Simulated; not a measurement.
# SrZrO3 (model cell, started as cubic perovskite with Zr in the octahedra): from the cell to its phonons, part 2 of 2

Task: relax SrZrO3 (model cell, started as cubic perovskite with Zr in the octahedra), then find its harmonic phonons.

DFT LDA, scalar-relativistic, plane waves, PAW; PAW set soft_1.

So far. Step 3 (Relaxing to small forces for the phonons): The forces vanish by symmetry and the pressure is -0.003 GPa, within the tolerances set. The cell now holds 13.74 Å³/atom. The relaxed cell has a = 4.096 Å (conventional setting).

The structure was built from a prototype and need not be the compound's stable phase.

## (4) Modes at Γ

The zone centre comes first: it holds the modes that light can see, as far as symmetry allows. The response to a homogeneous field gives the Born charges and the dielectric tensor.

Input file input.yaml:

```yaml
crystal:
  lattice:
    - [4.0956561794, 0.0, 0.0]
    - [0.0, 4.0956561794, 0.0]
    - [0.0, 0.0, 4.0956561794]
  atoms:
    - { symbol: Sr, position: [0.0, 0.0, 0.0] }
    - { symbol: Zr, position: [0.5, 0.5, 0.5] }
    - { symbol: O, position: [0.5, 0.5, 0.0] }
    - { symbol: O, position: [0.5, 0.0, 0.5] }
    - { symbol: O, position: [0.0, 0.5, 0.5] }
kpoints:
  mp_grid: { grid: [8, 8, 8] }
hamiltonian:
  xc: lda
  pseudopotentials: { kind: paw, paw: { folder: soft_1 }, xc_functional: pbe }
scf:
  occupations: { method: fixed }
output:
  eigenvalues: true
phonons:
  method: dfpt
  dielectric: true
  rigid_motions: translations
```

Run with:

```console
dft run input.yaml --threads 4 --pin off --max-ram 16384MiB --backend cpu --events-out ev --progress --plain --runs-dir out
```

Numbers of over 12 decimals in the logs are rounded to 6 here.

The program printed:

```text
[...]
Crystal: 5 atoms, lattice volume = 68.702 Å³
Basis set: ecut = 420 eV, 1357 PW (Γ), exchange–correlation on 60×60×60 points (8 copies of the dense FFT grid, shifted against one another)
Bands: 25, of which v1, the nominal top of the filled ones, is band 20 counted from 1 (19 counted from 0)
Symmetry: 48 space group operations
k-points: 170 of 512 (irreducible under 2 space group operations, time reversal used)
[...]
SCF iter   1: F=—  HF=-9197.177009 eV  |F-HF|=—  |Δ(HF+E_count)|=         —  Δρ=5.65e-2  dr2=1.50e0  ethr=3.10e-3  ⟨swp⟩=5.5  Hψ=19935  notcnv=0  defer=382
[...]
SCF iter   9: F=-9196.857612 eV  HF=-9196.857612 eV  |F-HF|=7.28e-12  |Δ(HF+E_count)|=  1.51e-10  Δρ=3.67e-7  dr2=5.14e-11  ethr=1.00e-12  ⟨swp⟩=15.3  Hψ=37302  notcnv=0
SCF 1 converged in 9 iterations: F = -9196.857612 eV  dr2 = 5.14e-11
[...]
DFPT response loops at Γ: preconditioner auto → none (the input reference at scf.mixing.eps_inf says where Resta's filter doesn't serve); β = 0.50; Broyden in place of MSR1
SCF converged after 9 iterations
Free energy (F): -9196.857612 eV
[...]
Internal energy: -9196.857612 eV  (E = F + TS)
E sigma→0 (E₀):  -9196.857612 eV
Fermi energy:    9.115129 eV
[...]
--- Band table (eV; the first three rows and the last of 170) ---
  k-point 0: bands = [... 16 lower, 8.0471, 8.8935, 8.8935, 8.8935, 12.4444, 12.4444, 12.4444, 13.7462, ... 1 higher]
  k-point 1: bands = [... 16 lower, 7.9294, 8.3630, 8.8547, 8.8547, 12.5036, 12.8305, 12.8305, 14.0813, ... 1 higher]
  k-point 2: bands = [... 16 lower, 7.5511, 7.6705, 8.8007, 8.8007, 12.6594, 13.7390, 13.7390, 14.6915, ... 1 higher]
  k-point 169: bands = [... 16 lower, 5.5662, 9.1151, 9.1151, 9.1151, 15.2975, 15.2975, 15.2975, 16.6864, ... 1 higher]
--- Phonons (Γ-DFPT): 4 representative perturbations + reference, on 170 of 512 k-points (Σ response iterations 12) ---
  k mesh reduced under 2 symmetry operations, with k and −k counted as one. Each operation leaves every solved perturbation unchanged. A smaller set is not considered because the run solves the response to a homogeneous field
  ASR residual: 6.113e-4 → 0.000e0 eV/Å²; symmetrization residual: 4.350e-6 eV/Å²
  ASR residual per site (eV/Å²): 6.11e-4 1.31e-4 1.63e-4 1.63e-4 1.63e-4
  Γ frequencies (cm⁻¹): -95.58 -95.58 -95.58 0.00 0.00 0.00 54.28 54.28 54.28 192.11 192.11 192.11 593.34 593.34 593.34
  ε∞ (high-frequency dielectric tensor):
        4.613625    -0.000000     0.000000
        0.000000     4.613625     0.000000
        0.000000     0.000000     4.613625
  softest optical mode at Γ: -95.58 cm⁻¹; the repairs (sum rule, projections) moved no ω² at Γ by more than (1.97 cm⁻¹)²
  Born effective charges Z* (e; rows j = field, columns β = displacement):
    site 0:
         2.57322    0.00000    0.00000
        -0.00000    2.57322    0.00000
         0.00000    0.00000    2.57322
    site 1:
         5.99548    0.00000    0.00000
        -0.00000    5.99548    0.00000
         0.00000    0.00000    5.99548
    site 2:
        -1.87042    0.00000    0.00000
        -0.00000   -1.87042    0.00000
         0.00000    0.00000   -4.82785
    site 3:
        -1.87042    0.00000    0.00000
         0.00000   -4.82785    0.00000
         0.00000    0.00000   -1.87042
    site 4:
        -4.82785    0.00000    0.00000
         0.00000   -1.87042    0.00000
         0.00000    0.00000   -1.87042
  Z* charge neutrality: 1.881e-5 e pre-enforcement
  k-mesh period / interband length: 32.8 Å / 1.58 Å = 20.80 at k = (0.0000, 0.0000, 0.0000), direct gap 3.551 eV — 14 or more, which is no proof of convergence
  optical modes at Γ without the LO–TO term, one row a degenerate level:
      ω (cm⁻¹)  modes    IR ((D/Å)²/amu)
        -95.58      3            49.6738
         54.28      3             0.0000
        192.11      3            31.4521
        593.34      3            82.4786
  optical modes at Γ + LO–TO along q̂ = [1.0000, 0.0000, 0.0000]:
      ω (cm⁻¹)  modes    IR ((D/Å)²/amu)
        -95.58      2            33.1159
         54.28      3             0.0000
        120.63      1             0.4353
        192.11      2            20.9681
        340.49      1             6.8369
        593.34      2            54.9857
        785.05      1            47.2626
  optical modes at Γ + LO–TO along q̂ = [0.0000, 1.0000, 0.0000]:
      ω (cm⁻¹)  modes    IR ((D/Å)²/amu)
        -95.58      2            33.1159
         54.28      3             0.0000
        120.63      1             0.4353
        192.11      2            20.9681
        340.49      1             6.8369
        593.34      2            54.9857
        785.05      1            47.2626
  optical modes at Γ + LO–TO along q̂ = [0.0000, 0.0000, 1.0000]:
      ω (cm⁻¹)  modes    IR ((D/Å)²/amu)
        -95.58      2            33.1159
         54.28      3             0.0000
        120.63      1             0.4353
        192.11      2            20.9681
        340.49      1             6.8369
        593.34      2            54.9857
        785.05      1            47.2626
```

It took 24 s on 4 threads of Intel Xeon 6975P-C (Granite Rapids), shared host; peak memory 1.4 GiB.

In the SCF lines HF is the Harris–Foulkes energy and dr2 the Hartree energy of the density residual, in eV; the loop may stop once dr2 is under the threshold and the program's other checks hold. Hψ counts applications of the Hamiltonian.

This step gave:

```
sum-rule residual before enforcement                    : 6.11e-4 eV/Å²
miss of the charge sum rule                             : 1.88e-5 e
point group                                             : m-3m
highest optical mode at the zone centre (no LO-TO term) : 593.3 cm⁻¹
lowest optical zone-centre mode                         : -95.58 cm⁻¹
mean high-frequency dielectric constant                 : 4.614
largest Born charge (third of the trace)                : 5.995 e
top of the zone-centre spectrum with the field          : 785.0 cm⁻¹
```

Without the LO-TO term. Patterns of degenerate modes are one choice out of their space. Modes at Γ, with each element's share of the kinetic energy (negative means imaginary):

```tsv
mode	frequency (cm⁻¹)	symmetry	Sr %	Zr %	O %
1	-95.6	T1u	41	1	57
2	-95.6	T1u	41	1	57
3	-95.6	T1u	41	1	57
4	0.0	acoustic	39	40	21
5	0.0	acoustic	39	40	21
6	0.0	acoustic	39	40	21
7	54.3	T2u	0	0	100
8	54.3	T2u	0	0	100
9	54.3	T2u	0	0	100
10	192.1	T1u	20	54	26
11	192.1	T1u	20	54	26
12	192.1	T1u	20	54	26
13	593.3	T1u	0	4	96
14	593.3	T1u	0	4	96
15	593.3	T1u	0	4	96
```

Displacements in mode 3 (-95.6 cm⁻¹), the largest set to 1:
```
Sr1  0.00  0.17  0.53
Zr2  0.00 -0.03 -0.09
O3   0.00 -0.31 -0.42
O4   0.00 -0.13 -1.00
O5   0.00 -0.31 -1.00
```

Displacements in mode 14 (593.3 cm⁻¹), the largest set to 1:
```
Sr1  0.00  0.00 -0.01
Zr2  0.00 -0.02 -0.09
O3   0.00 -0.04  1.00
O4   0.00  0.19 -0.20
O5   0.00 -0.04 -0.20
```

Optical modes at the zone centre, without and with the macroscopic field of the longitudinal modes; each column is sorted by frequency, so a row need not hold one and the same mode. Modes with and without the field, by row:

```tsv
rank among optical modes	no field (cm⁻¹)	q along (1, 0, 0) (cm⁻¹)
1	-95.6	-95.6
2	-95.6	-95.6
3	-95.6	54.3
4	54.3	54.3
5	54.3	54.3
6	54.3	120.6
7	192.1	192.1
8	192.1	192.1
9	192.1	340.5
10	593.3	593.3
11	593.3	593.3
12	593.3	785
```

Born charge (rows field, columns displacement) (e), principal values of the symmetric part by kind of site:

```tsv
atom	atoms with these values	low	middle	high	mean
Sr1	1	2.57	2.57	2.57	2.57
Zr2	1	6.00	6.00	6.00	6.00
O3	3	-4.83	-1.87	-1.87	-2.86
```

In full for Sr1:

```
2.57 0.00 0.00
0.00 2.57 0.00
0.00 0.00 2.57
```

High-frequency dielectric tensor:

```
4.61 0.00 0.00
0.00 4.61 0.00
0.00 0.00 4.61
```

Transverse modes; imaginary modes are left out. Infrared lines, with heights relative to the strongest:

```tsv
position (cm⁻¹)	label	relative intensity
54	T2u	0.0
192	T1u	38
593	T1u	100
```

Before it was imposed, the acoustic sum rule was missed by 6.1e-4 eV/Å² and the charge sum rule by 1.9e-5 e. Small misses are needed for a sound result but don't prove that mesh and cutoff are converged. The lowest optical mode is imaginary, 95.6i cm⁻¹, so the energy falls along it.

## (5) The dispersion

Stability and thermal properties need the whole zone. Linear response on a 4×4×4 q mesh gives force constants as far as a supercell of that size would, and the tensors from the zone-centre run are typed in so that the long-range dipole term is interpolated apart.

input.yaml, the sections that differ from step 4:

```yaml
phonons:
  method: dfpt
  qmesh: [4, 4, 4]
  temperatures: { t_max: 1000, t_step: 50 }
  qpath:
    path:
      - [[0.0, 0.0, 0.0], [0.0, 0.5, 0.0], [0.5, 0.5, 0.0], [0.0, 0.0, 0.0], [0.5, 0.5, 0.5], [0.0, 0.5, 0.0]]
      - [[0.5, 0.5, 0.5], [0.5, 0.5, 0.0]]
    npoints: 10
  non_analytic_term:
    high_frequency_dielectric_tensor: [[4.6136, 0.0, 0.0], [0.0, 4.6136, 0.0], [0.0, 0.0, 4.6136]]
    born_effective_charges:
      - { species: Sr, tensor: [[2.5732, 0.0, 0.0], [0.0, 2.5732, 0.0], [0.0, 0.0, 2.5732]] }
      - { species: Zr, tensor: [[5.9955, 0.0, 0.0], [0.0, 5.9955, 0.0], [0.0, 0.0, 5.9955]] }
      - { species: O, tensor: [[-1.8704, 0.0, 0.0], [0.0, -1.8704, 0.0], [0.0, 0.0, -4.8279]] }
      - { species: O, tensor: [[-1.8704, 0.0, 0.0], [0.0, -4.8279, 0.0], [0.0, 0.0, -1.8704]] }
      - { species: O, tensor: [[-4.8279, 0.0, 0.0], [0.0, -1.8704, 0.0], [0.0, 0.0, -1.8704]] }
    source: "zone-centre run at this cell"
# crystal, kpoints, hamiltonian, scf, output: as in step 4
```

The program printed:

```text
[...]
Crystal: 5 atoms, lattice volume = 68.702 Å³
Basis set: ecut = 420 eV, 1357 PW (Γ), exchange–correlation on 60×60×60 points (8 copies of the dense FFT grid, shifted against one another)
Bands: 25, of which v1, the nominal top of the filled ones, is band 20 counted from 1 (19 counted from 0)
Symmetry: 48 space group operations
k-points: 35 of 512
[...]
SCF iter   1: F=—  HF=-9197.177080 eV  |F-HF|=—  |Δ(HF+E_count)|=         —  Δρ=5.65e-2  dr2=1.50e0  ethr=3.10e-3  ⟨swp⟩=5.5  Hψ=4085  notcnv=0  defer=76
[...]
SCF iter  10: F=-9196.857612 eV  HF=-9196.857612 eV  |F-HF|=3.64e-12  |Δ(HF+E_count)|=  1.82e-11  Δρ=3.92e-8  dr2=8.64e-13  ethr=1.00e-12  ⟨swp⟩=15.2  Hψ=6272  notcnv=0
SCF 1 converged in 10 iterations: F = -9196.857612 eV  dr2 = 8.64e-13
[...]
NSCF: frozen V_eff on 35 k-points
[...]
DFPT response loops at q = (0, 0, 0) (fractional): preconditioner auto → none (the input reference at scf.mixing.eps_inf says where Resta's filter doesn't serve); β = 0.50; Broyden in place of MSR1
[...]
SCF converged after 10 iterations
Free energy (F): -9196.857612 eV
[...]
Internal energy: -9196.857612 eV  (E = F + TS)
E sigma→0 (E₀):  -9196.857612 eV
Fermi energy:    9.115128 eV
[...]
--- Band table (eV; the first three rows and the last of 35) ---
  k-point 0: bands = [... 16 lower, 8.0471, 8.8935, 8.8935, 8.8935, 12.4444, 12.4444, 12.4444, 13.7462, ... 1 higher]
  k-point 1: bands = [... 16 lower, 7.9294, 8.3630, 8.8547, 8.8547, 12.5036, 12.8305, 12.8305, 14.0813, ... 1 higher]
  k-point 2: bands = [... 16 lower, 7.5511, 7.6705, 8.8007, 8.8007, 12.6594, 13.7390, 13.7390, 14.6915, ... 1 higher]
  k-point 34: bands = [... 16 lower, 5.5662, 9.1151, 9.1151, 9.1151, 15.2975, 15.2975, 15.2975, 16.6864, ... 1 higher]
--- Phonons (Γ-DFPT): 4 representative perturbations + reference (Σ response iterations 12) ---
  ASR residual: 5.887e-5 → 0.000e0 eV/Å²; symmetrization residual: 1.669e-6 eV/Å²
  ASR residual per site (eV/Å²): 5.89e-5 2.29e-5 9.25e-6 9.25e-6 9.25e-6
[...]
--- Phonons (arbitrary-q DFPT): 10 irreducible q on the 4×4×4 mesh ---
  q = [0.0000, 0.0000, 0.0000] (star 1, of the zone-centre solve; hermiticity 1.83e-7, symmetrization 8.20e-14): -95.58 -95.58 -95.58 -0.00 -0.00 0.00 54.28 54.28 54.28 192.11 192.11 192.11 593.34 593.34 593.34
  q = [0.0000, 0.0000, 0.2500] (star 6, 9 solved perturbations in 1560 linear systems a pass and spin channel, the states on 200 of 512 k-point pairs; hermiticity 1.54e-7, symmetrization 6.78e-14): -64.30 -64.30 38.07 38.07 102.81 115.30 137.30 137.30 176.99 196.32 196.32 373.67 590.08 590.08 797.67
[...]
q = [0.0000, 0.2500, -0.5000] (star 12, 15 solved perturbations on 200 of 512 k-point pairs; hermiticity 1.38e-7, symmetrization 2.24e-14): -122.84 -31.76 -22.43 46.31 121.59 149.88 182.68 184.27 222.45 290.62 310.14 399.41 583.43 629.06 829.48
[...]
sum rule: each row above includes the acoustic sum rule's correction from the zone centre's row sums; it moved no ω² by more than (0.43 cm⁻¹)²
  mesh force constants: q→R imaginary residual 1.29e-18; ASR residual 5.887e-5 → 0.000e0 eV/Å²; symmetrization residual 1.776e-14 eV/Å²
  interpolated dispersion: 63 rows × 15 modes
  density of states and harmonic sums: on the 16×16×16 q-mesh, interpolated from the force constants of a 4×4×4 supercell (with the dipole–dipole term of supplied tensors)
  largest difference from the sums on the solved wave vectors: F 4.87e-2 eV, S 6.63e-5 and C_V 1.78e-5 eV/K
  zero-point energy: 0.242331 eV/cell   skipped modes (ω ≤ 0): 425, of them read as no rigid motion or as one in doubt: 422 (2.608e0 modes/cell left out, lowest -194.57 cm⁻¹)   left out of the sums: 1.74e-1 of the cell's modes: C_V's classical limit lies that fraction below 3 k_B per atom; for a crystal, a wire or a layer, F and S can be off by more, and a phonons.interpolated_qmesh denser along its periods is the remedy for the sampling
```

Elapsed: 4.6 min, on 4 threads; peak memory 2.2 GiB.

This step gave:

* sum-rule residual before enforcement: 5.89e-5 eV/Å²
* lowest frequency on the path: -194.6 cm⁻¹
* highest frequency on the path or at a solved wavevector: 876.0 cm⁻¹
* lowest mode on the q mesh (acoustic modes at Γ apart): -194.6 cm⁻¹

Frequencies (cm⁻¹) solved at each irreducible wavevector; negative means imaginary. Frequencies by wavevector, by row:

```tsv
q in reciprocal lattice units	star	mode 1	mode 2	mode 3	mode 4	mode 13	mode 14	mode 15
0 0 0	1	-95.6	-95.6	-95.6	0	593.3	593.3	593.3
0 0 0.25	6	-64.3	-64.3	38.1	38.1	590.1	590.1	797.7
0 0 -0.5	3	26.7	26.7	38.5	38.5	586.5	586.5	805.1
0 0.25 0.25	12	-104.7	-60.6	-18.9	68.8	586.9	623.9	818.5
0 0.25 -0.5	12	-122.8	-31.8	-22.4	46.3	583.4	629.1	829.5
0 -0.5 -0.5	3	-182.9	-66	-66	59.7	580.1	642.9	847.3
0.25 0.25 0.25	8	-118	-89.5	-89.5	49	619.5	619.5	837.3
0.25 0.25 -0.5	12	-140.7	-105.9	-90	42.5	615.1	629.3	848.9
0.25 -0.5 -0.5	6	-188.7	-128	-128	54.9	616.4	637.6	863.3
-0.5 -0.5 -0.5	1	-194.6	-194.6	-194.6	54.4	632.2	632.2	876
```

Interpolated from a 4×4×4 q mesh, with the LO-TO term (at Γ the limit along the path; where Γ stands inside the path, tables give the limit on arrival). The phonon branches at the labelled points (cm⁻¹):

```tsv
point	branch 1	branch 2	branch 3	branch 4	branch 12	branch 13	branch 14	branch 15
Γ	-96	-96	0	0	340	593	593	785
halfway	-64	-64	38	38	374	590	590	798
X	27	27	38	38	411	586	586	805
halfway	-123	-32	-22	46	399	583	629	830
M	-183	-66	-66	60	374	580	643	847
halfway	-105	-61	-19	69	375	587	624	818
Γ	-96	-96	0	0	340	593	593	785
halfway	-118	-90	-90	49	372	620	620	837
R	-195	-195	-195	54	352	632	632	876
halfway	-141	-106	-90	42	388	615	629	849
X	27	27	38	38	411	586	586	805
jump to R	-195	-195	-195	54	352	632	632	876
halfway	-189	-128	-128	55	363	616	638	863
M	-183	-66	-66	60	374	580	643	847
```

The phonon density of states has structure finer than the step of the table below, so its rows give means over 50 cm⁻¹, whole bins alone (the curve runs from -195 to 875 cm⁻¹). Peaks (cm⁻¹: height): -65.0: 0.0342, 45.0: 0.0628, 165.0: 0.0354, 225.0: 0.0307, 385.0: 0.0309, 595.0: 0.0433, 635.0: 0.0379.

Tetrahedra on a 16×16×16 mesh, mean over bins of 10 cm-1. Interpolated from a 4×4×4 q mesh. Table of phonon density of states by wavenumber; means over each step:

```tsv
wavenumber (cm⁻¹)	phonon density of states (1/cm⁻¹/cell)
-150	0.0106
-100	0.0150
-50	0.0207
0	0.00672
50	0.0352
100	0.0229
150	0.0230
200	0.0236
250	0.0261
300	0.0221
350	0.0174
400	0.0139
450	0
500	0
550	1.2e-5
600	0.0285
650	0.0115
700	5.0e-6
750	1.0e-5
800	0.00776
850	0.0120
```

The partial phonon density of states has structure finer than the step of the table below, so its rows give means over 50 cm⁻¹, whole bins alone (the curve runs from -202 to 912 cm⁻¹). Peaks (cm⁻¹: height): O -146.4: 0.0121, -111.4: 0.0144, -69.3: 0.0140, 238.9: 0.0169, 379.1: 0.0178, 596.3: 0.034, 841.5: 0.0157; Sr -62.3: 0.0175, 49.8: 0.0391; Zr 154.9: 0.0115, 189.9: 0.0136, 231.9: 0.0120, 274.0: 0.0118, 386.1: 0.00865.

Phonopy on the run's constants, 13x13x13 mesh, Gaussian sigma 8.0 cm-1. Interpolated from a 4×4×4 q mesh. Table of partial phonon density of states by wavenumber; means over each step; values in 1/cm⁻¹/cell:

```tsv
wavenumber (cm⁻¹)	O	Sr	Zr
-150	0.00989	1.1e-4	5.6e-5
-100	0.0111	0.00372	1.2e-4
-50	0.00922	0.0120	1.8e-4
0	0.00181	0.00374	1.5e-4
50	0.00846	0.0245	0.00251
100	0.00969	0.00858	0.00409
150	0.0115	0.00214	0.00931
200	0.0125	0.00141	0.0103
250	0.0144	0.00127	0.0103
300	0.0110	0.00115	0.00990
350	0.0109	9.3e-4	0.00650
400	0.00813	2.9e-4	0.00491
450	1.3e-5	0	1.4e-5
500	0	0	0
550	6.9e-4	0	3.4e-5
600	0.0270	4.2e-6	9.0e-4
650	0.0113	0	1.0e-4
700	0	0	0
750	4.0e-5	3.6e-7	5.0e-6
800	0.00738	4.1e-5	3.6e-4
850	0.0115	1.9e-5	2.5e-4
```

Symmetry leaves 10 wavevectors to solve. The lowest mode among them, the acoustic zeros apart, lies at q = (-0.5, -0.5, -0.5) and is imaginary, 194.6i cm⁻¹, so the energy falls along it.

## (6) Summary of results

```yaml
space_group_after_relaxation_within_0p01_a: Pm-3m
volume_per_atom: 13.7 Å³
gap_on_the_k_mesh: 3.33 eV
highest_optical_mode_at_the_zone_centre_no_lo_to_term: 593 cm⁻¹
top_of_the_zone_centre_spectrum_with_the_field: 785 cm⁻¹
lowest_optical_zone_centre_mode: -95.6 cm⁻¹
mean_high_frequency_dielectric_constant: 4.61
largest_born_charge_third_of_the_trace: 6.00 e
lowest_mode_on_the_q_mesh_acoustic_modes_at_gamma_apart: -195 cm⁻¹
highest_frequency_on_the_path_or_at_a_solved_wavevector: 876 cm⁻¹
imaginary_modes_on_the_4x4x4_q_mesh: yes
```

**Reading.** Modes are clearly imaginary (beyond 10i cm⁻¹) at 9 of the 10 irreducible wavevectors, most at q = (-0.5, -0.5, -0.5) (194.6i cm⁻¹), so this structure is not a minimum of the energy. Without the field, the optical modes at Γ span -96 to 593 cm⁻¹ (negative means imaginary). The highest mode in this list at Γ, 593.3 cm⁻¹, is mostly motion of O (96 % of the kinetic energy). With the macroscopic field of the longitudinal modes the top of the zone-centre spectrum lies at 785 cm⁻¹, against 593 cm⁻¹ without it. Among the real modes, the strongest infrared line is at 593 cm⁻¹. The PAW files were made for PBE and serve the other functionals too. The starting cell was built on a prototype and not taken from a measurement, so the phase need not exist. These are harmonic frequencies at zero temperature: anharmonic shifts, linewidths and thermal expansion are left out.

[Logs are printed without paths, hosts, clocks, repeated set-up lines and the standing remarks that a program may print on its own settings, such as how far it seeks lower states.]

[Hosts, paths, dates, database ids (printed as entryN), source tags and the programs' standing remarks are cut or masked in the printed files.]
